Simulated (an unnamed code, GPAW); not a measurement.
## 1T-SbSBr under 1T-SrClBr, AA' in an electric field

How does 1T-SbSBr under 1T-SrClBr, AA' screen a perpendicular field?

Program: GPAW 26.7.0 and the unnamed code. Level of theory: unnamed-code plane waves; layer without images along its normal, relaxation of atoms and in-plane cell, with D3(BJ) dispersion, in the first sound run; inputs show where later runs differ. Results are calculated unless marked as measured.

This is a report of a sequence of runs, with most program output left out.

**1. The starting structure**

The cell holds 6 atoms: 2 Br, 1 Sb, 1 S, 1 Sr and 1 Cl. Cell: a = 4.095 Å, b = 4.095 Å, c = 25.472 Å, α = 90.0°, β = 90.0°, γ = 120.0°. Regions: layer 1: 1T-SbSBr, 3 atoms (1 Br, 1 Sb and 1 S); layer 2: 1T-SrClBr, 3 atoms (1 Br, 1 Sr and 1 Cl). Vacuum lies along c.

**2. Relaxation**

The atoms are relaxed first, since the surface dipole, and with it the work function, follows the positions of the outer layers.

input.yaml

```yaml
crystal:
  lattice:
    - [4.0947075, 0.0, 0.0]
    - [-2.04735375, 3.5461207161, 0.0]
    - [0.0, 0.0, 25.4718764251]
  atoms:
    - { symbol: Br, position: [0.6666666667, 0.3333333333, 0.3140718754] }
    - { symbol: Sb, position: [0.0, 0.0, 0.3765451376] }
    - { symbol: S, position: [0.3333333333, 0.6666666667, 0.4240658986] }
    - { symbol: Br, position: [0.6666666667, 0.3333333333, 0.5457687504] }
    - { symbol: Sr, position: [0.3333333333, 0.6666666667, 0.6217519288] }
    - { symbol: Cl, position: [0.0, 0.0, 0.6859281246] }
  periodic: [true, true, false]
kpoints:
  mp_grid: { grid: [9, 9, 1] }
hamiltonian:
  xc: pbe
  dispersion: d3bj
scf:
  occupations: { method: fermi_dirac, width: 0.05 }
relax:
  f_tol: 0.01
  max_steps: 90
  cell: {}
```

Run with:

```console
dft run input.yaml --threads 4 --pin off --max-ram 8192MiB --backend cpu --events-out ev --progress --plain --runs-dir out
```

Elapsed: 20 s, on 4 threads of Intel Xeon 6975P-C (Granite Rapids), shared host; peak memory 1.1 GiB; 74 s of CPU time.

Step by step:

| step | energy less that of the first step (eV) | largest force component (eV/Å) | volume (Å³) |
| --- | --- | --- | --- |
| 1 | 0.0000 | 1.4589 | 620.65 |
| 2 | -0.2717 | 0.1540 | 626.77 |
| 3 | -0.2819 | 0.0494 | 632.00 |
| 4 | -0.2831 | 0.0149 | 634.60 |
| 5 | -0.2833 | 0.0041 | 637.05 |
| 6* | -0.2836 | 0.0042 | 637.05 |

Relaxation steps marked * repeat the geometry before them on a plane-wave basis chosen anew for their cell, so energy and pressure can jump there.

Forces are held to the 6 operations that the run works with; a distortion that breaks them can't arise in this run.

| cell as run | before | after | change |
| --- | --- | --- | --- |
| a (Å) | 4.095 | 4.148 | +1.3 % |
| b (Å) | 4.095 | 4.148 | +1.3 % |

The atoms that moved most (Å, along periodic axes as changes of fractional coordinates times the final cell, across vacuum about the mean position):

| atom | dx | dy | dz | length |
| --- | --- | --- | --- | --- |
| S3 | 0.000 | 0.000 | 0.206 | 0.206 |
| Cl6 | 0.000 | 0.000 | -0.184 | 0.184 |
| Sb2 | 0.000 | 0.000 | 0.141 | 0.141 |
| Br1 | 0.000 | 0.000 | -0.115 | 0.115 |
| Sr5 | 0.000 | 0.000 | -0.099 | 0.099 |
| Br4 | 0.000 | 0.000 | 0.051 | 0.051 |

Final coordinates:

```xyz
6
Lattice="4.1484 0.0000 0.0000 -2.0742 3.5926 0.0000 0.0000 0.0000 42.7438" Properties=species:S:1:pos:R:3
Br    2.0742    1.1975    7.8855
Sb    0.0000    0.0000    9.7323
S     0.0000    2.3951   11.0076
Br    2.0742    1.1975   13.9526
Sr    0.0000    2.3951   15.7383
Cl    0.0000    0.0000   17.2877
```

Numbers from this step:

```yaml
free_energy: -17585.7389 eV
gap_by_band_count: 1.205 eV
symmetry_operations: 6
```

The relaxation lowered the energy of the cell by 0.284 eV.

**3. The slab's potential**

The work function is the vacuum plateau of the electrostatic potential less the Fermi level; a dipole layer lets the two faces have plateaus of their own.

This step: GPAW, PAW setups; slab in vacuum (GPAW 26.7.0).

The cell differs from the one that the last finished run ended in (c 42.744 → 25.402 Å).

run.py

```python
import json
import numpy as np
from ase import Atoms
from gpaw import GPAW, PW

slab = Atoms(
    ['Br', 'Sb', 'S', 'Br', 'Sr', 'Cl'],
    positions=[
        [2.07422, 1.19755, 8.00000],
        [0.00000, -0.00000, 9.84683],
        [-0.00000, 2.39510, 11.12213],
        [2.07422, 1.19755, 14.06715],
        [-0.00000, 2.39510, 15.85284],
        [-0.00000, 0.00000, 17.40222]],
    cell=[[4.14843, 0.0, 0.0], [-2.07422, 3.59265, 0.0], [0.0, 0.0, 25.4022]],
    pbc=[True, True, False])

slab.calc = GPAW(mode=PW(400), xc='PBE', kpts={'size': (9, 9, 1), 'gamma': True},
                 occupations={'name': 'fermi-dirac', 'width': 0.05}, nbands='160%',
                 convergence={'density': 1e-05}, maxiter=200,
                 poissonsolver={'dipolelayer': 'xy'},
                 symmetry={'tolerance': 1e-3}, txt='slab.txt')
result = {}
energy = slab.get_potential_energy()
fermi = slab.calc.get_fermi_level()
v = slab.calc.get_electrostatic_potential().mean((0, 1)) - fermi
n = slab.calc.get_pseudo_density().mean((0, 1))
L = slab.cell[2, 2]
z = np.arange(len(v)) * L / len(v)
low, high = slab.positions[:, 2].min(), slab.positions[:, 2].max()
below, above = np.interp([low - 5.8, high + 5.8], z, v)
slopes = [np.interp(x, z, np.gradient(v, z)) for x in (low - 5.8, high + 5.8)]
eps = np.array([[slab.calc.get_eigenvalues(k, s) for k in range(len(slab.calc.get_ibz_k_points()))]
                for s in range(slab.calc.get_number_of_spins())]) - fermi
top, bottom = eps[eps < 0].max(), eps[eps > 0].min()
dipole = slab.get_dipole_moment()[2]
print(f'energy {energy:.4f} eV, Fermi level {fermi:.4f} eV, dipole {dipole:.5f} e A')
print(f'potential 5.8 A off the faces, from the Fermi level: lower {below:.4f} eV, upper {above:.4f} eV')
print(f'slope of the potential there: lower {slopes[0]:.5f}, upper {slopes[1]:.5f} eV/A')
print(f'nearest levels on the mesh: {top:.4f} and {bottom:.4f} eV')
print('magnetic moment', round(slab.get_magnetic_moment(), 3))
result.update(energy=energy, fermi=fermi, dipole=dipole, below=below, above=above, slopes=slopes, edges=[top, bottom],
              z=z.tolist(), v=v.tolist(), n=n.tolist(), positions=slab.positions.tolist(),
              forces=slab.get_forces(apply_constraint=False).tolist(), moments=slab.get_magnetic_moments().tolist())
json.dump(result, open('result.json', 'w'))
```

Run with:

```console
OMP_NUM_THREADS=1 OPENBLAS_NUM_THREADS=1 python run.py
```

This step gave:

| Quantity | Value |
| --- | --- |
| dipole along the normal | 0.02938 e·Å |
| levels nearest the Fermi level on the mesh | -0.6667, 0.5311 eV from the Fermi level |
| upper work function | 5.404 eV |
| lower work function | 5.762 eV |
| upper ionisation energy | 6.071 eV |

The electrostatic potential energy of an electron (without an applied field's), less the Fermi level, planar mean oscillates, so the rows of the table below give means over windows of 1.91 Å about each position, cut where the curve ends. Its maxima inside the range that stand out by 2 % of the span (Å: eV): 8.8: -0.631, 10.6: -6.16, 12.6: 4.98, 14.9: -1.69, 16.7: -2.84. Its minima: 8.0: -8.90, 9.8: -13.6, 11.1: -10.5, 14.1: -9.40, 15.9: -12.5, 17.4: -9.94.

The electrostatic potential energy of an electron (without an applied field's), less the Fermi level, planar mean by z; means over each step:

| z (Å) | electrostatic potential energy of an electron (without an applied field's), less the Fermi level, planar mean (eV) |
| --- | --- |
| 0.95 | 5.74 |
| 2.86 | 5.76 |
| 4.77 | 5.76 |
| 6.68 | 3.91 |
| 8.59 | -4.75 |
| 10.50 | -9.37 |
| 12.41 | 3.13 |
| 14.32 | -4.41 |
| 16.23 | -7.32 |
| 18.14 | -0.00464 |
| 20.05 | 5.39 |
| 21.96 | 5.40 |
| 23.87 | 5.40 |

The pseudo valence density, planar mean oscillates, so the rows of the table below give means over windows of 1.48 Å about each position, cut where the curve ends. Its maxima inside the range that stand out by 2 % of the span (Å: e/Å³): 8.5: 0.293, 9.9: 1.03, 14.4: 0.297, 15.9: 0.524, 17.1: 0.348. Its minima: 8.9: 0.226, 12.5: 0.0397, 15.0: 0.228, 16.7: 0.289.

The pseudo valence density, planar mean by z; means over each step:

z (Å), pseudo valence density, planar mean (e/Å³) and a bar:
```
     3.70       0.00 
     5.18       0.00 
     6.66       0.06 ###
     8.14       0.27 #############
     9.62       0.61 ##############################
    11.10       0.30 ###############
    12.58       0.08 ####
    14.06       0.26 #############
    15.54       0.37 ##################
    17.02       0.32 ################
    18.50       0.09 #####
    19.98       0.00 
    21.46       0.00
```

Force by atom:

| atom | x (eV/Å) | y (eV/Å) | z (eV/Å) | size |
| --- | --- | --- | --- | --- |
| Br1 | 0.0000 | 0.0000 | -0.0754 | 0.0754 |
| Sb2 | 0.0000 | 0.0000 | -0.0480 | 0.0480 |
| S3 | 0.0000 | 0.0000 | -0.0250 | 0.0250 |
| Br4 | 0.0000 | 0.0000 | 0.0079 | 0.0079 |
| Sr5 | 0.0000 | 0.0000 | 0.0525 | 0.0525 |
| Cl6 | 0.0000 | 0.0000 | 0.0872 | 0.0872 |

The layer is gapped, so the Fermi level lies somewhere inside the gap, set by smearing and numerics, and these work functions are no property of the material; the band edges below the vacuum level are. The potential is flat to 1.7e-5 eV/Å where it is read, so the vacuum is wide enough. The geometry is the other program's minimum (found with a dispersion term); here the largest force on a free atom is 0.087 eV/Å.

**4. Field on**

A uniform field along the normal polarises the slab; the atoms stay fixed, so this is the electronic response alone.

Edit run.py of step 3 so:

```diff
@@ -4,2 +4,3 @@
 from gpaw import GPAW, PW
+from gpaw.external import ConstantElectricField
 
@@ -21,2 +22,3 @@
                  poissonsolver={'dipolelayer': 'xy'},
+                 external=ConstantElectricField(-0.2, [0, 0, 1]),
                  symmetry={'tolerance': 1e-3}, txt='slab.txt')
```

This step gave:

| Item | Value |
| --- | --- |
| dipole along the normal | -0.1181 e·Å |
| levels nearest the Fermi level on the mesh | -0.6792, 0.5379 eV from the Fermi level |
| potential below the slab, the applied field's own ramp left out | 4.662 eV from the Fermi level |
| potential above the slab, the applied field's own ramp left out | 6.096 eV from the Fermi level |

Electrostatic potential energy of an electron (without an applied field's), less the Fermi level, planar mean against z:

z (Å), electrostatic potential energy of an electron (without an applied field's), less the Fermi level, planar mean (eV) and a bar from the least value:
```
      0.0        5.4 #############################
      0.5        4.7 ############################
      1.0        4.7 ############################
      1.5        4.7 ############################
      2.0        4.7 ############################
      2.5        4.7 ############################
      3.0        4.7 ############################
      3.5        4.7 ############################
      4.0        4.7 ############################
      4.5        4.7 ############################
      5.0        4.7 ############################
      5.5        4.7 ############################
      6.0        4.6 ############################
      6.5        4.4 ###########################
      7.0        3.1 #########################
      7.5       -2.2 #################
      8.0       -9.7 #####
      8.5       -3.7 ###############
      9.0       -1.9 ##################
      9.5       -9.6 ######
     10.0      -13.3 
     10.5       -6.8 ##########
     11.0      -10.5 ####
     11.5       -3.5 ###############
     12.0        3.3 ##########################
     12.5        4.8 ############################
     13.0        4.2 ###########################
     13.5       -0.4 ####################
     14.0       -8.9 #######
     14.5       -4.5 ##############
     15.0       -1.8 ##################
     15.5       -8.2 ########
     16.0      -11.3 ###
     16.5       -3.7 ###############
     17.0       -4.4 ##############
     17.5       -8.4 ########
     18.0        1.8 #######################
     18.5        5.3 #############################
     19.0        5.9 ##############################
     19.5        6.1 ##############################
     20.0        6.1 ##############################
     20.5        6.1 ##############################
     21.0        6.1 ##############################
     21.5        6.1 ##############################
     22.0        6.1 ##############################
     22.5        6.1 ##############################
     23.0        6.1 ##############################
     23.5        6.1 ##############################
     24.0        6.1 ##############################
     24.5        6.1 ##############################
     25.0        6.1 ##############################
```

Force by atom:

| atom | x (eV/Å) | y (eV/Å) | z (eV/Å) | size |
| --- | --- | --- | --- | --- |
| Br1 | 0.000 | 0.000 | -0.036 | 0.036 |
| Sb2 | 0.000 | 0.000 | -0.110 | 0.110 |
| S3 | 0.000 | 0.000 | -0.005 | 0.005 |
| Br4 | 0.000 | 0.000 | 0.067 | 0.067 |
| Sr5 | 0.000 | 0.000 | -0.072 | 0.072 |
| Cl6 | 0.000 | 0.000 | 0.157 | 0.157 |

The dipole is now -0.118 e Å, against 0.029 in the run without a field.

**5. In a field**

Edit run.py of step 4 so:

```diff
@@ -22,3 +22,3 @@
                  poissonsolver={'dipolelayer': 'xy'},
-                 external=ConstantElectricField(-0.2, [0, 0, 1]),
+                 external=ConstantElectricField(-0.1, [0, 0, 1]),
                  symmetry={'tolerance': 1e-3}, txt='slab.txt')
```

Numbers from this step:

| Property | Result |
| --- | --- |
| dipole along the normal | -0.04431 e·Å |
| levels nearest the Fermi level on the mesh | -0.6730, 0.5347 eV from the Fermi level |
| potential below the slab, the applied field's own ramp left out | 5.212 eV from the Fermi level |
| potential above the slab, the applied field's own ramp left out | 5.750 eV from the Fermi level |

The electrostatic potential energy of an electron (without an applied field's), less the Fermi level, planar mean by z:

| z (Å) | electrostatic potential energy of an electron (without an applied field's), less the Fermi level, planar mean (eV) |
| --- | --- |
| 0.0 | 5.48 |
| 0.5 | 5.21 |
| 1.0 | 5.21 |
| 1.5 | 5.21 |
| 2.0 | 5.21 |
| 2.5 | 5.21 |
| 3.0 | 5.21 |
| 3.5 | 5.21 |
| 4.0 | 5.21 |
| 4.5 | 5.21 |
| 5.0 | 5.21 |
| 5.5 | 5.20 |
| 6.0 | 5.15 |
| 6.5 | 4.90 |
| 7.0 | 3.66 |
| 7.5 | -1.73 |
| 8.0 | -9.26 |
| 8.5 | -3.32 |
| 9.0 | -1.57 |
| 9.5 | -9.30 |
| 10.0 | -13.0 |
| 10.5 | -6.62 |
| 11.0 | -10.3 |
| 11.5 | -3.40 |
| 12.0 | 3.35 |
| 12.5 | 4.87 |
| 13.0 | 4.21 |
| 13.5 | -0.364 |
| 14.0 | -8.95 |
| 14.5 | -4.59 |
| 15.0 | -1.89 |
| 15.5 | -8.38 |
| 16.0 | -11.5 |
| 16.5 | -3.94 |
| 17.0 | -4.59 |
| 17.5 | -8.63 |
| 18.0 | 1.49 |
| 18.5 | 4.92 |
| 19.0 | 5.59 |
| 19.5 | 5.72 |
| 20.0 | 5.74 |
| 20.5 | 5.75 |
| 21.0 | 5.75 |
| 21.5 | 5.75 |
| 22.0 | 5.75 |
| 22.5 | 5.75 |
| 23.0 | 5.75 |
| 23.5 | 5.75 |
| 24.0 | 5.75 |
| 24.5 | 5.75 |
| 25.0 | 5.74 |

Force by atom:

| atom | x (eV/Å) | y (eV/Å) | z (eV/Å) | size |
| --- | --- | --- | --- | --- |
| Br1 | 0.000 | 0.000 | -0.055 | 0.055 |
| Sb2 | 0.000 | 0.000 | -0.080 | 0.080 |
| S3 | 0.000 | 0.000 | -0.016 | 0.016 |
| Br4 | 0.000 | 0.000 | 0.038 | 0.038 |
| Sr5 | 0.000 | 0.000 | -0.010 | 0.010 |
| Cl6 | 0.000 | 0.000 | 0.122 | 0.122 |

The dipole is now -0.0443 e Å, against 0.029 in the run without a field.

**6. In a field**

Edit run.py of step 5 so:

```diff
@@ -22,3 +22,3 @@
                  poissonsolver={'dipolelayer': 'xy'},
-                 external=ConstantElectricField(-0.1, [0, 0, 1]),
+                 external=ConstantElectricField(-0.05, [0, 0, 1]),
                  symmetry={'tolerance': 1e-3}, txt='slab.txt')
```

**7. Field on**

Edit run.py of step 6 so:

```diff
@@ -22,3 +22,3 @@
                  poissonsolver={'dipolelayer': 'xy'},
-                 external=ConstantElectricField(-0.05, [0, 0, 1]),
+                 external=ConstantElectricField(0.05, [0, 0, 1]),
                  symmetry={'tolerance': 1e-3}, txt='slab.txt')
```

The electrostatic potential energy of an electron (without an applied field's), less the Fermi level, planar mean oscillates, so the rows of the table below give means over windows of 1.91 Å about each position, cut where the curve ends. Its maxima inside the range that stand out by 2 % of the span (Å: eV): 3.3: 6.04, 8.8: -0.438, 10.6: -6.05, 12.6: 5.01, 14.9: -1.74, 16.7: -2.94. Its minima: 8.0: -8.68, 9.8: -13.4, 11.1: -10.4, 14.1: -9.41, 15.9: -12.6, 17.4: -10.1.

Electrostatic potential energy of an electron (without an applied field's), less the Fermi level, planar mean against z; means over each step:

| z (Å) | electrostatic potential energy of an electron (without an applied field's), less the Fermi level, planar mean (eV) |
| --- | --- |
| 0.95 | 6.00 |
| 2.86 | 6.04 |
| 4.77 | 6.03 |
| 6.68 | 4.18 |
| 8.59 | -4.55 |
| 10.50 | -9.26 |
| 12.41 | 3.17 |
| 14.32 | -4.43 |
| 16.23 | -7.41 |
| 18.14 | -0.159 |
| 20.05 | 5.22 |
| 21.96 | 5.23 |
| 23.87 | 5.23 |

**8. Field on**

Edit run.py of step 7 so:

```diff
@@ -22,3 +22,3 @@
                  poissonsolver={'dipolelayer': 'xy'},
-                 external=ConstantElectricField(0.05, [0, 0, 1]),
+                 external=ConstantElectricField(0.1, [0, 0, 1]),
                  symmetry={'tolerance': 1e-3}, txt='slab.txt')
```

The electrostatic potential energy of an electron (without an applied field's), less the Fermi level, planar mean oscillates, so the rows of the table below give means over windows of 1 Å about each position, cut where the curve ends. Its maxima inside the range that stand out by 2 % of the span (Å: eV): 3.1: 6.31, 8.8: -0.246, 10.6: -5.95, 12.6: 5.05, 14.9: -1.78, 16.7: -3.05. Its minima: 8.0: -8.45, 9.8: -13.3, 11.1: -10.3, 14.1: -9.42, 15.9: -12.6, 17.4: -10.2.

Table of electrostatic potential energy of an electron (without an applied field's), less the Fermi level, planar mean by z; means over each step:

| z (Å) | electrostatic potential energy of an electron (without an applied field's), less the Fermi level, planar mean (eV) |
| --- | --- |
| 0 | 6.08 |
| 1 | 6.31 |
| 2 | 6.31 |
| 3 | 6.31 |
| 4 | 6.31 |
| 5 | 6.31 |
| 6 | 6.21 |
| 7 | 4.02 |
| 8 | -5.64 |
| 9 | -2.52 |
| 10 | -10.5 |
| 11 | -7.60 |
| 12 | 2.68 |
| 13 | 3.67 |
| 14 | -6.38 |
| 15 | -3.69 |
| 16 | -9.74 |
| 17 | -6.03 |
| 18 | -0.499 |
| 19 | 4.83 |
| 20 | 5.05 |
| 21 | 5.06 |
| 22 | 5.06 |
| 23 | 5.06 |
| 24 | 5.06 |
| 25 | 5.14 |

The dipole is now 0.103 e Å, against 0.029 in the run without a field.

**9. Field on**

Edit run.py of step 8 so:

```diff
@@ -22,3 +22,3 @@
                  poissonsolver={'dipolelayer': 'xy'},
-                 external=ConstantElectricField(0.1, [0, 0, 1]),
+                 external=ConstantElectricField(0.2, [0, 0, 1]),
                  symmetry={'tolerance': 1e-3}, txt='slab.txt')
```

[end of part 1 of 2]

[Logs are printed without paths, hosts, clocks, repeated set-up lines and the standing remarks that a program may print on its own settings, such as how far it seeks lower states.]

[Hosts, paths, dates, database ids (printed as entryN), source tags and the programs' standing remarks are cut or masked in the printed files.]
